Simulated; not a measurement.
# A low-energy model for RbOsF3 (cubic perovskite) (Pm-3m): bands, U and J

Wanted: the parameters of a Hubbard-Kanamori model for RbOsF3 (cubic perovskite) (Pm-3m).

Program: an electronic-structure code. Level of theory: non-magnetic PBE, then constrained RPA, plane waves, PAW. Results are calculated unless marked as measured.

The structure was built from a prototype and need not be the compound's stable phase.

## (1) Starting point

The structure is cubic, space group Pm-3m (No. 221). Conventional cell: a = 4.299 Å, b = 4.299 Å, c = 4.299 Å, α = 90.00°, β = 90.00°, γ = 90.00°. Nearest to Rb lie 12 F at 3.04 Å. Nearest to Os lie 6 F at 2.15 Å. Nearest to F lie 2 Os at 2.15 Å and 4 Rb at 3.04 Å. Farther neighbours and most contacts between anions are not listed.

The structure was relaxed with PBE. The structure type comes from a generator and need not be one that this composition takes. The structure was generated from a model, not taken from a measurement. The runs that relaxed it are not among those shown. The program's search for lower electronic states was switched off, so nothing shows that the state found is the lowest. Spin-orbit coupling is left out unless a step names it. The default PAW set here is soft_2. Its files were made with PBE.

## (2) PBE bands and orbital weights

This step: DFT, PBE, plane waves, PAW.

input.yaml

```yaml
crystal:
  lattice:
    - [0.0, -4.29919594, 0.0]
    - [0.0, 0.0, 4.29919594]
    - [-4.29919594, 0.0, 0.0]
  atoms:
    - { symbol: Rb, position: [0.0, 0.0, 0.0] }
    - { symbol: Os, position: [0.5, 0.5, 0.5] }
    - { symbol: F, position: [0.5, 0.5, 0.0] }
    - { symbol: F, position: [0.5, 0.0, 0.5] }
    - { symbol: F, position: [0.0, 0.5, 0.5] }
kpoints:
  mp_grid: { grid: [6, 6, 6] }
  band_path:
    path:
      - [[0.0, 0.0, 0.0], [0.0, 0.5, 0.0], [0.5, 0.5, 0.0], [0.0, 0.0, 0.0], [0.5, 0.5, 0.5], [0.0, 0.5, 0.0]]
      - [[0.5, 0.5, 0.5], [0.5, 0.5, 0.0]]
    npoints: 10
hamiltonian:
  xc: pbe
scf:
  occupations: { method: gaussian, width: 0.08 }
  n_extra_bands: 19
  max_iter: 150
  lower_state_search: "off"
output:
  eigenvalues: true
  forces: true
  stress: true
  fatbands: true
  write_density: true
  write_potential: true
  elf: true
  volumetric_format: npy
```

Run with:

```
> dft run input.yaml --threads 4 --pin off --max-ram 9216MiB --backend cpu --events-out ev --progress --plain --runs-dir out
```

Numbers of over 12 decimals in the logs are rounded to 6 here.

Log:

```text
scf.n_extra_bands = 19 over 23 filled bands (N_el = 46.0): the run solves 42 bands
Engine: dft, aarch64-unknown-linux-gnu
Pseudopotentials: kind: paw
Pseudopotential: Rb, paw, valence charge 9, recommended cutoff 420 eV (normal), Rb.paw
Pseudopotential: Os, paw, valence charge 16, recommended cutoff 420 eV (normal), Os.paw
Pseudopotential: F, paw, valence charge 7, recommended cutoff 420 eV (normal), F.paw
Functional definition: PBE
  parameter kappa = 0.804
  parameter beta = 0.066725
  exchange = pbe_x(kappa = kappa, mu = beta*pi^2/3)
  correlation = pbe_c(beta = beta)
Crystal: 5 atoms, lattice volume = 79.462 Å³
Basis set: ecut = 420 eV, 1551 PW (Γ), exchange–correlation on 60×60×60 points (8 copies of the dense FFT grid, shifted against one another)
Bands: 42, of which v1, the nominal top of the filled ones, is band 23 counted from 1 (22 counted from 0)
Symmetry: 48 space group operations
Space group: Pm-3m (ITA 221), of the structure as read, at distance tolerance 4.3e-5 Å
k-points: 20 of 216
Non-local potential: Rb, projectors of the file, l = 0: 3, l = 1: 2, l = 2: 2
Non-local potential: Os, projectors of the file, l = 0: 3, l = 1: 2, l = 2: 2, l = 3: 1
Non-local potential: F, projectors of the file, l = 0: 2, l = 1: 2, l = 2: 1
PAW form: soft (Blöchl's): semilocal exchange-correlation on the pseudo side does not see the compensation charge
PAW one-centre angular grid: Rb, 110 points (default); XC on 64 Gauss nodes
PAW one-centre angular grid: Os, 590 points (default); XC on 64 Gauss nodes
PAW one-centre angular grid: F, 110 points (default); XC on 64 Gauss nodes
Initial density: superposition of atomic densities (neutral atoms: chi_scale 0, normalization atom), corrected by the library's trained network
Initial wavefunctions: pseudopotential atomic-orbital guess
Functional: x = pbe(κ = 0.804, μ = 0.219515), c = pbe(β = 0.066725)
SCF iter   1: F=—  HF=-17074.808060 eV  |F-HF|=—  |Δ(HF+E_count)|=         —  Δρ=8.84e-3  dr2=1.77e-2  ethr=1.77e-3  ⟨swp⟩=6.0  Hψ=3847  notcnv=0  defer=136
preconditioner: auto → LDOS  [insulator: Δε(μ)=0.085 eV  Ē_g=19.460 eV  σ=0.080 eV  W_gap=0.55  n_scr=18 (ndim 8)  ℏωp=25.0 eV  f_vac=0.062  D(μ)=2.13/eV (n_scr^D=18)  ε∞_Penn≈2.6  β→1.0]
SCF iter   2: F=—  HF=-17074.810191 eV  |F-HF|=—  |Δ(HF+E_count)|=   2.13e-3  Δρ=2.33e-3  dr2=3.35e-3  ethr=3.85e-5  ⟨swp⟩=2.4  Hψ=1351  notcnv=0  defer=194
SCF iter   3: F=—  HF=-17074.809335 eV  |F-HF|=—  |Δ(HF+E_count)|=   8.56e-4  Δρ=1.58e-3  dr2=1.12e-3  ethr=7.27e-6  ⟨swp⟩=2.2  Hψ=1068  notcnv=0  defer=194
SCF iter   4: F=—  HF=-17074.809072 eV  |F-HF|=—  |Δ(HF+E_count)|=   2.63e-4  Δρ=6.14e-4  dr2=1.65e-4  ethr=2.43e-6  ⟨swp⟩=2.1  Hψ=791  notcnv=0  defer=194
SCF iter   5: F=—  HF=-17074.809030 eV  |F-HF|=—  |Δ(HF+E_count)|=   4.21e-5  Δρ=1.59e-4  dr2=1.15e-5  ethr=3.59e-7  ⟨swp⟩=2.0  Hψ=801  notcnv=0  defer=194
SCF iter   6: F=—  HF=-17074.808773 eV  |F-HF|=—  |Δ(HF+E_count)|=   2.57e-4  Δρ=3.77e-5  dr2=3.52e-7  ethr=2.49e-8  ⟨swp⟩=2.0  Hψ=1061  notcnv=0  defer=194
SCF iter   7: F=-17074.808773 eV  HF=-17074.808773 eV  |F-HF|=2.19e-8  |Δ(HF+E_count)|=   4.79e-8  Δρ=1.20e-5  dr2=2.30e-8  ethr=2.17e-10  ⟨swp⟩=16.2  Hψ=6383  notcnv=0
SCF 1 converged in 7 iterations: F = -17074.808773 eV  dr2 = 2.30e-8
  greatest PAW one-centre occupation: 1.000 electrons in one spin orbital (limit 2), on the Os atom at site 1 (counted from 0), in its partial waves of l = 0
NSCF: frozen V_eff on 62 k-points
SCF converged after 7 iterations
Free energy (F): -17074.808773 eV
Harris-Foulkes:  -17074.808773 eV  (|F-HF|=2.19e-8)
Internal energy: -17074.802001 eV  (E = F + TS)
E sigma→0 (E₀):  -17074.805387 eV
Entropy (-TS):   -0.006772 eV (-1.354 meV/atom)
Fermi energy:    9.560526 eV
--- Per-component energies (eV) ---
  E_band       = -409.977046
  E_kinetic    = 1381.983546
  E_local      = -4049.337981  (includes V_loc(G=0)·N_el)
  E_nonlocal   = 391.045624
  E_hartree    = 1518.461185
  E_xc         = -635.105834
  E_vxc        = -725.343603  (∫ρ·V_xc dr)
  E_paw        = -12231.773422  (= ΣΔE_a)
  E_vpaw       = -445.253772  (= ΣTr[D̂ρ^β])
  E_aug_tail   = 0.005955  (compensation charges beyond the density's cutoff)
  E_ewald      = -3450.081074
  E_smearing   = -0.006772  (= −TS)
  E_closure    = 0.000000  (closes the sum)
  Σ components = -17074.808773   (vs F -17074.808773, Δ=0.00e0)
--- Forces (eV/Å), atoms counted from 1 ---
  atom   1  Rb     0.00000000    -0.00000000    -0.00000000
  atom   2  Os    -0.00000000    -0.00000000    -0.00000000
  atom   3  F     -0.00000000     0.00000000     0.00000000
  atom   4  F     -0.00000000    -0.00000000    -0.00000000
  atom   5  F     -0.00000000     0.00000000     0.00000000
  max |Σ_I F_I| component: 1.33e-28 eV/Å
--- Stress (GPa, compression-positive) ---
        0.003545      -0.000000       0.000000
       -0.000000       0.003545       0.000000
        0.000000       0.000000       0.003545
  P = ⅓ Tr σ = 0.0035 GPa (0.035 kbar)
--- Band table (eV; the first three rows and the last of 20) ---
  k-point 0: bands = [... 19 lower, 3.5781, 8.0239, 8.0239, 8.0239, 9.4600, 9.4600, 9.9224, 14.1361, ... 15 higher]
  k-point 1: bands = [... 19 lower, 3.5198, 8.0395, 8.2650, 8.2650, 9.4710, 9.8007, 10.5553, 14.3117, ... 15 higher]
  k-point 2: bands = [... 19 lower, 3.4383, 8.0713, 8.7372, 8.7372, 9.4914, 10.1654, 12.1334, 14.5222, ... 15 higher]
  k-point 19: bands = [... 19 lower, 3.9073, 9.6302, 9.6302, 9.6302, 12.6519, 12.6519, 14.0178, 14.0178, ... 15 higher]
```

The job ended after 3.2 s (4 threads of Arm Neoverse V2, shared host; peak memory 0.42 GiB; 11 s of CPU time).

In the SCF lines HF is the Harris–Foulkes energy and dr2 the Hartree energy of the density residual, in eV; the loop may stop once dr2 is under the threshold and the program's other checks hold. Hψ counts applications of the Hamiltonian.

This step gave:

```
pressure : 0.003545 GPa
```

Electronic bands along the path, in eV, zero at the Fermi level:

```
    point  band 20  band 21  band 22  band 23  band 24  band 25  band 26  band 27
        Γ    -5.98    -1.54    -1.54    -1.54    -0.10    -0.10     0.36     4.58
  halfway    -6.08    -1.51    -1.06    -1.06    -0.08     0.44     1.75     4.93
        X    -6.16    -1.47    -0.59    -0.59    -0.06     0.76     3.90     4.22
  halfway    -5.85    -1.03    -0.59    -0.28     0.23     1.92     4.19     4.63
        M    -5.67    -0.60    -0.60     0.05     0.25     3.08     4.38     5.87
  halfway    -5.91    -1.04    -1.04    -0.68     0.17     1.45     2.34     5.17
        Γ    -5.98    -1.54    -1.54    -1.54    -0.10    -0.10     0.36     4.58
  halfway    -5.89    -0.68    -0.67    -0.67     1.45     1.45     2.78     5.72
        R    -5.65     0.07     0.07     0.07     3.09     3.09     4.46     4.46
  halfway    -5.82    -0.67    -0.30    -0.26     1.45     2.13     4.24     4.91
        X    -6.16    -1.47    -0.59    -0.59    -0.06     0.76     3.90     4.22
jump to R    -5.65     0.07     0.07     0.07     3.09     3.09     4.46     4.46
  halfway    -5.66    -0.29    -0.29     0.06     1.70     3.09     4.42     5.27
        M    -5.67    -0.60    -0.60     0.05     0.25     3.08     4.38     5.87
```

Of the projections kept (Os 5d, F 2p), the largest for each band there; the rest of the weight can lie on other orbitals:

```
point    band 20     band 21     band 22     band 23     band 24     band 25    band 26     band 27
    Γ  F 2p 0.97  Os 5d 0.99  Os 5d 0.99  Os 5d 0.99  Os 5d 0.93  Os 5d 0.93          -           -
    X  F 2p 0.99  Os 5d 1.00  Os 5d 0.88  Os 5d 0.88  Os 5d 0.93  Os 5d 0.58  F 2p 0.09  Os 5d 0.21
    M  F 2p 1.00  Os 5d 0.87  Os 5d 0.87  Os 5d 0.82  Os 5d 0.78  Os 5d 0.72  F 2p 0.17   F 2p 0.02
    Γ  F 2p 0.97  Os 5d 0.99  Os 5d 0.99  Os 5d 0.99  Os 5d 0.93  Os 5d 0.93          -           -
    R  F 2p 1.00  Os 5d 0.83  Os 5d 0.83  Os 5d 0.83  Os 5d 0.72  Os 5d 0.72          -           -
    X  F 2p 0.99  Os 5d 1.00  Os 5d 0.88  Os 5d 0.88  Os 5d 0.93  Os 5d 0.58  F 2p 0.09  Os 5d 0.21
```

Electrostatic potential energy in the ac plane at fractional y = 0.500, with atoms of Os and F within 0.2 Å of it. With pseudopotentials it is smooth inside the atoms' cores, unlike the true potential.

Ten even steps from '0' (-47 eV) to '9' (12 eV), each cell a mean:
```
99999621389999
99999854699999
99999988899999
99999866789999
78998532368998
24886200037863
12684100026841
13785100036852
56987411258986
99998754689999
99999888899999
99999976899999
99999632489999
99999511279999
```
Columns run along a (4.3 Å; values clipped at the 3rd and 97th percentile), rows up along c (4.3 Å). Atoms in or near the plane, at fractional coordinates: Os at (0.50, 0.50), F at (0.50, 0.00), F at (0.00, 0.50).

Valence density in the ac plane at fractional y = 0.500, with atoms of Os and F within 0.2 Å of it. It is the smooth field of the valence electrons, not physical close to the nuclei.

Ten even steps from '_' (0 e/Å³) to '@' (12 e/Å³), each cell a mean:
```
__________..++##==__________
____________..::..__________
____________________________
____________________________
..________..::::..__________
++--______::++++==..____..==
@@++..____--****++::____::##
##--______--++**++::____..++
::..______..----::..______..
____________________________
____________________________
______________..____________
__________..--++--__________
__________::##@@++..________
```
Columns run along a (4.3 Å), rows up along c (4.3 Å). Atoms in or near the plane, at fractional coordinates: Os at (0.50, 0.50), F at (0.50, 0.00), F at (0.00, 0.50).

## (3) Constrained RPA: Os d, bands v3 to c2, 4×4×4 mesh, medium accuracy

Constrained RPA screens the interaction with every transition except those inside the target bands, which a later many-body model would treat itself.

This step: constrained RPA on PBE, plane waves, PAW.

input.yaml, the sections that differ from step 2:

```yaml
kpoints:
  mp_grid: { grid: [6, 6, 6] }
output:
  crpa:
    kmesh: [4, 4, 4]
    target_bands: [v3, c2]
    projections: [{ species: Os, l: d, shell: 5 }]
  local_orbitals:
    kmesh: [8, 8, 8]
    orbitals: [{ species: Os, l: d, shell: 5 }]
    window: { bands: [v3, c2] }
    seedname: lo
# crystal, hamiltonian, scf: as in step 2
```

Log:

```text
[...]
Crystal: 5 atoms, lattice volume = 79.462 Å³
Basis set: ecut = 420 eV, 1551 PW (Γ)
Bands: 42, of which v1, the nominal top of the filled ones, is band 23 counted from 1 (22 counted from 0)
Symmetry: 48 space group operations
[...]
k-points: 20 of 216
[...]
SCF iter   1: F=—  HF=-17074.808202 eV  |F-HF|=—  |Δ(HF+E_count)|=         —  Δρ=8.84e-3  dr2=1.77e-2  ethr=1.77e-3  ⟨swp⟩=6.0  Hψ=3847  notcnv=0  defer=136
[...]
SCF iter   7: F=-17074.809172 eV  HF=-17074.809172 eV  |F-HF|=1.02e-10  |Δ(HF+E_count)|=   2.69e-8  Δρ=1.29e-6  dr2=5.54e-10  ethr=2.17e-10  ⟨swp⟩=10.3  Hψ=3706  notcnv=0
SCF 1 converged in 7 iterations: F = -17074.809172 eV  dr2 = 5.54e-10
[...]
NSCF: frozen V_eff on 38 k-points
[...]
cRPA screening: q 1/64
cRPA screening: q 2/64
cRPA screening: q 8/64 (q-point 3)
cRPA screening: q 11/64 (q-point 6)
cRPA screening: q 23/64 (q-point 7)
cRPA screening: q 35/64 (q-point 11)
cRPA screening: q 38/64 (q-point 22)
cRPA screening: q 46/64 (q-point 23)
cRPA screening: q 58/64 (q-point 27)
cRPA screening: q 64/64 (q-point 43)
SCF converged after 7 iterations
Free energy (F): -17074.809172 eV
[...]
Internal energy: -17074.802391 eV  (E = F + TS)
E sigma→0 (E₀):  -17074.805782 eV
Entropy (-TS):   -0.006781 eV (-1.356 meV/atom)
Fermi energy:    9.560136 eV
[...]
--- Band table (eV; the first three rows and the last of 20) ---
  k-point 0: bands = [... 19 lower, 3.5782, 8.0239, 8.0239, 8.0239, 9.4590, 9.4590, 9.9226, 14.1365, ... 15 higher]
  k-point 1: bands = [... 19 lower, 3.5199, 8.0395, 8.2650, 8.2650, 9.4700, 9.8000, 10.5553, 14.3121, ... 15 higher]
  k-point 2: bands = [... 19 lower, 3.4384, 8.0713, 8.7372, 8.7372, 9.4903, 10.1648, 12.1333, 14.5223, ... 15 higher]
  k-point 19: bands = [... 19 lower, 3.9073, 9.6302, 9.6302, 9.6302, 12.6507, 12.6507, 14.0179, 14.0179, ... 15 higher]
--- cRPA (band scheme, projected local orbitals): target bands 21..25 (1-based), 5 Wannier function(s), 4×4×4 mesh, 50 bands' worth read of 55 solved, ecut_chi 136.0 eV, v(q+G=0) probe_charge, pair densities all_electron ---
  bands read: the sum over 50 bands ends inside a degenerate multiplet in 1 slot, whose members it reads at an even weight; the widest, k=42: bands 49 to 51 (counted from 1) at 2/3 each
  χ-basis size per q: N_G = 257..300
  window electrons = 6.0000, filled by tetrahedron_uncorrected; constrained ε̄⁻¹(q = 0, 0) head = 0.351031; min gauge Gram eig = 0.5790
  Kanamori averages over each shell's own Wannier functions (sites counted from 0, functions from 1):
    Site 1, 5D, 5 of 5 d orbitals (Wannier functions 1, 2, 3, 4, 5; wannier90's mr 1, 2, 3, 4, 5):
      screened: U = 4.8388 eV, U' = 4.0998 eV, J = 0.3406 eV
      screened d-shell averages: U_bar = F0 = 4.2476 eV, J_bar = 0.4883 eV
      screened, to within: U = 8.5e-3 eV, U' = 8.5e-3 eV, J = 6.4e-4 eV
      screened d-shell averages, to within: U_bar = 7.3e-3 eV, J_bar = 9.6e-4 eV
      bare: V = 12.8301 eV, V' = 11.8359 eV, J = 0.4715 eV
      bare d-shell averages: V_bar = F0 = 12.0347 eV, J_bar = 0.6703 eV
  Hermiticity witness max|P − P†| over intra, direct and exchange elements: 8.88e-15 eV (screened), 4.36e-19 eV (bare)
  Reality witness max|Im| over intra, direct and exchange elements: 1.06e-18 eV (screened), 1.64e-18 eV (bare)
```

The job ended after 66 s (4 threads; peak memory 0.64 GiB; 4.2 min of CPU time).

Numbers from this step:

```
U                                                 : 4.839 eV
U prime (inter-orbital)                           : 4.100 eV
J                                                 : 0.3406 eV
bare V                                            : 12.83 eV
bare J                                            : 0.4715 eV
stated bound on U                                 : 0.008480 eV
U over bare V                                     : 0.3771
electrons in the window                           : 6.000
head of the constrained inverse dielectric matrix : 0.3510
least eigenvalue of the projection's overlap      : 0.5790
target functions                                  : 5
bands in the sums                                 : 50
r.m.s. miss of the model bands                    : 0.001304 eV
width of the target bands                         : 4.628 eV
weight of the projected orbitals in the window    : 0.8434
```

On the Os d shell, screening brings the on-site interaction from 12.8 eV down to U = 4.84 eV.

Kanamori averages over each shell's functions. Crpa shells, by row:

```
site  element  shell  orbitals  U (eV)  U' (eV)  J (eV)  bare V (eV)  bare V' (eV)  bare J (eV)  bound on U (eV)
   2       Os     5D         5   4.839      4.1  0.3406        12.83         11.84       0.4715          0.00848
```

Density-density elements U_iijj, eV. U matrix, by row:

```
   orbital  Os2 dz2  Os2 dxz  Os2 dyz  Os2 dx2-y2  Os2 dxy
   Os2 dz2    4.471    4.171    4.171       3.681    3.914
   Os2 dxz    4.171    5.084    4.269       3.999    4.269
   Os2 dyz    4.171    4.269    5.084       3.999    4.269
Os2 dx2-y2    3.681    3.999    3.999       4.471    4.256
   Os2 dxy    3.914    4.269    4.269       4.256    5.084
```

Exchange elements U_ijji, eV. J matrix, by row:

```
   orbital  Os2 dz2  Os2 dxz  Os2 dyz  Os2 dx2-y2  Os2 dxy
   Os2 dz2        -    0.277    0.277       0.395    0.381
   Os2 dxz    0.277        -     0.38       0.347     0.38
   Os2 dyz    0.277     0.38        -       0.347     0.38
Os2 dx2-y2    0.395    0.347    0.347           -    0.243
   Os2 dxy    0.381     0.38     0.38       0.243        -
```

Projected local orbitals of the target window. The electronic bands at the labelled points (eV, zero at the Fermi level; # counts the bands kept):

```
    point     #1     #2     #3     #4     #5
        Γ  -1.54  -1.54  -1.54  -0.10  -0.10
  halfway  -1.50  -1.06  -1.06  -0.08   0.44
        X  -1.47  -0.59  -0.59  -0.06   0.76
  halfway  -1.03  -0.59  -0.28   0.23   1.92
        M  -0.60  -0.60   0.05   0.25   3.08
  halfway  -1.04  -1.04  -0.68   0.17   1.45
        Γ  -1.54  -1.54  -1.54  -0.10  -0.10
  halfway  -0.68  -0.67  -0.67   1.45   1.45
        R   0.07   0.07   0.07   3.09   3.09
  halfway  -0.67  -0.30  -0.26   1.45   2.13
        X  -1.47  -0.59  -0.59  -0.06   0.76
jump to R   0.07   0.07   0.07   3.09   3.09
  halfway  -0.28  -0.28   0.06   1.69   3.09
        M  -0.60  -0.60   0.05   0.25   3.08
```

The same for Kohn-Sham, solved directly:

```
point     #1     #2     #3     #4     #5
    Γ  -1.54  -1.54  -1.54  -0.10  -0.10
    X  -1.47  -0.59  -0.59  -0.06   0.76
    M  -0.60  -0.60   0.05   0.25   3.08
    Γ  -1.54  -1.54  -1.54  -0.10  -0.10
    R   0.07   0.07   0.07   3.09   3.09
    X  -1.47  -0.59  -0.59  -0.06   0.76
    R   0.07   0.07   0.07   3.09   3.09
    M  -0.60  -0.60   0.05   0.25   3.08
```

The first set of electronic bands as a text plot (rows in eV):

```
    3.0 |              **                    *****        *******
    2.8 |             *  *                  *    **
    2.6 |            *
    2.4 |                 *                *      **       *
    2.2 |           *
    2.0 |                                           *       *
    1.8 |                  **            **        * *
    1.6 |                                                    *
    1.5 |          *         *          *           * *
    1.3 |         *
    1.1 |                              *             * *
    0.9 |        *            *                         *     *
    0.7 |     ***                                        *
    0.5 |   **                 *     **               *        *
    0.3 |  *        *********   *   *                  *        *
    0.1 | *       **   **    ***             *****      * *******
   -0.1 |*********  ***  *      ****        *    ***     * **
   -0.3 |          *      *                *      ****       *
   -0.5 |         *        **            **        * ****     **
   -0.7 |      ***********   *          *           *   **      *
   -0.9 |    **     **    *** *        *             *
   -1.1 |   *                *                        *
   -1.2 |  *      **          **     **                *
   -1.4 |*********              *****                   **
         Γ      X      M          Γ            R        X|R     M
```

Onsite levels, by row:

```
   orbital  level less Fermi level (eV)
   Os2 dz2                        1.251
   Os2 dxz                      -0.6637
   Os2 dyz                      -0.6637
Os2 dx2-y2                        1.251
   Os2 dxy                      -0.6637
```

Largest distinct elements between sites. Hoppings, by row:

```
      from          to     cell  distance (Å)   t (eV)
   Os2 dz2     Os2 dz2   0 -1 0         4.299  -0.4993
Os2 dx2-y2  Os2 dx2-y2    0 0 1         4.299  -0.3846
Os2 dx2-y2     Os2 dz2   0 0 -1         4.299   0.1987
   Os2 dyz     Os2 dyz    1 0 0         4.299  -0.1925
   Os2 dz2     Os2 dz2    1 0 0         4.299  -0.1552
Os2 dx2-y2  Os2 dx2-y2    1 0 1          6.08    0.101
   Os2 dz2     Os2 dz2    1 1 0          6.08   0.0658
Os2 dx2-y2     Os2 dz2    1 1 0          6.08   0.0611
   Os2 dz2     Os2 dz2   0 -2 0         8.598   -0.055
Os2 dx2-y2  Os2 dx2-y2   0 0 -2         8.598  -0.0405
Os2 dx2-y2  Os2 dx2-y2   0 -1 0         4.299  -0.0405
   Os2 dz2     Os2 dz2  -1 0 -1          6.08    -0.04
```

[end of part 1 of 2]

[Paths, hosts, dates, memory and timing lines, banners, echoed tables and standing remarks are left out of the program output.]

[Logs are printed without paths, hosts, clocks, repeated set-up lines and the standing remarks that a program may print on its own settings, such as how far it seeks lower states.]

[Runs of the session that timed out or met a known fault of the program may be left out.]

[Hosts, paths, dates, database ids (printed as entryN), source tags and the programs' standing remarks are cut or masked in the printed files.]
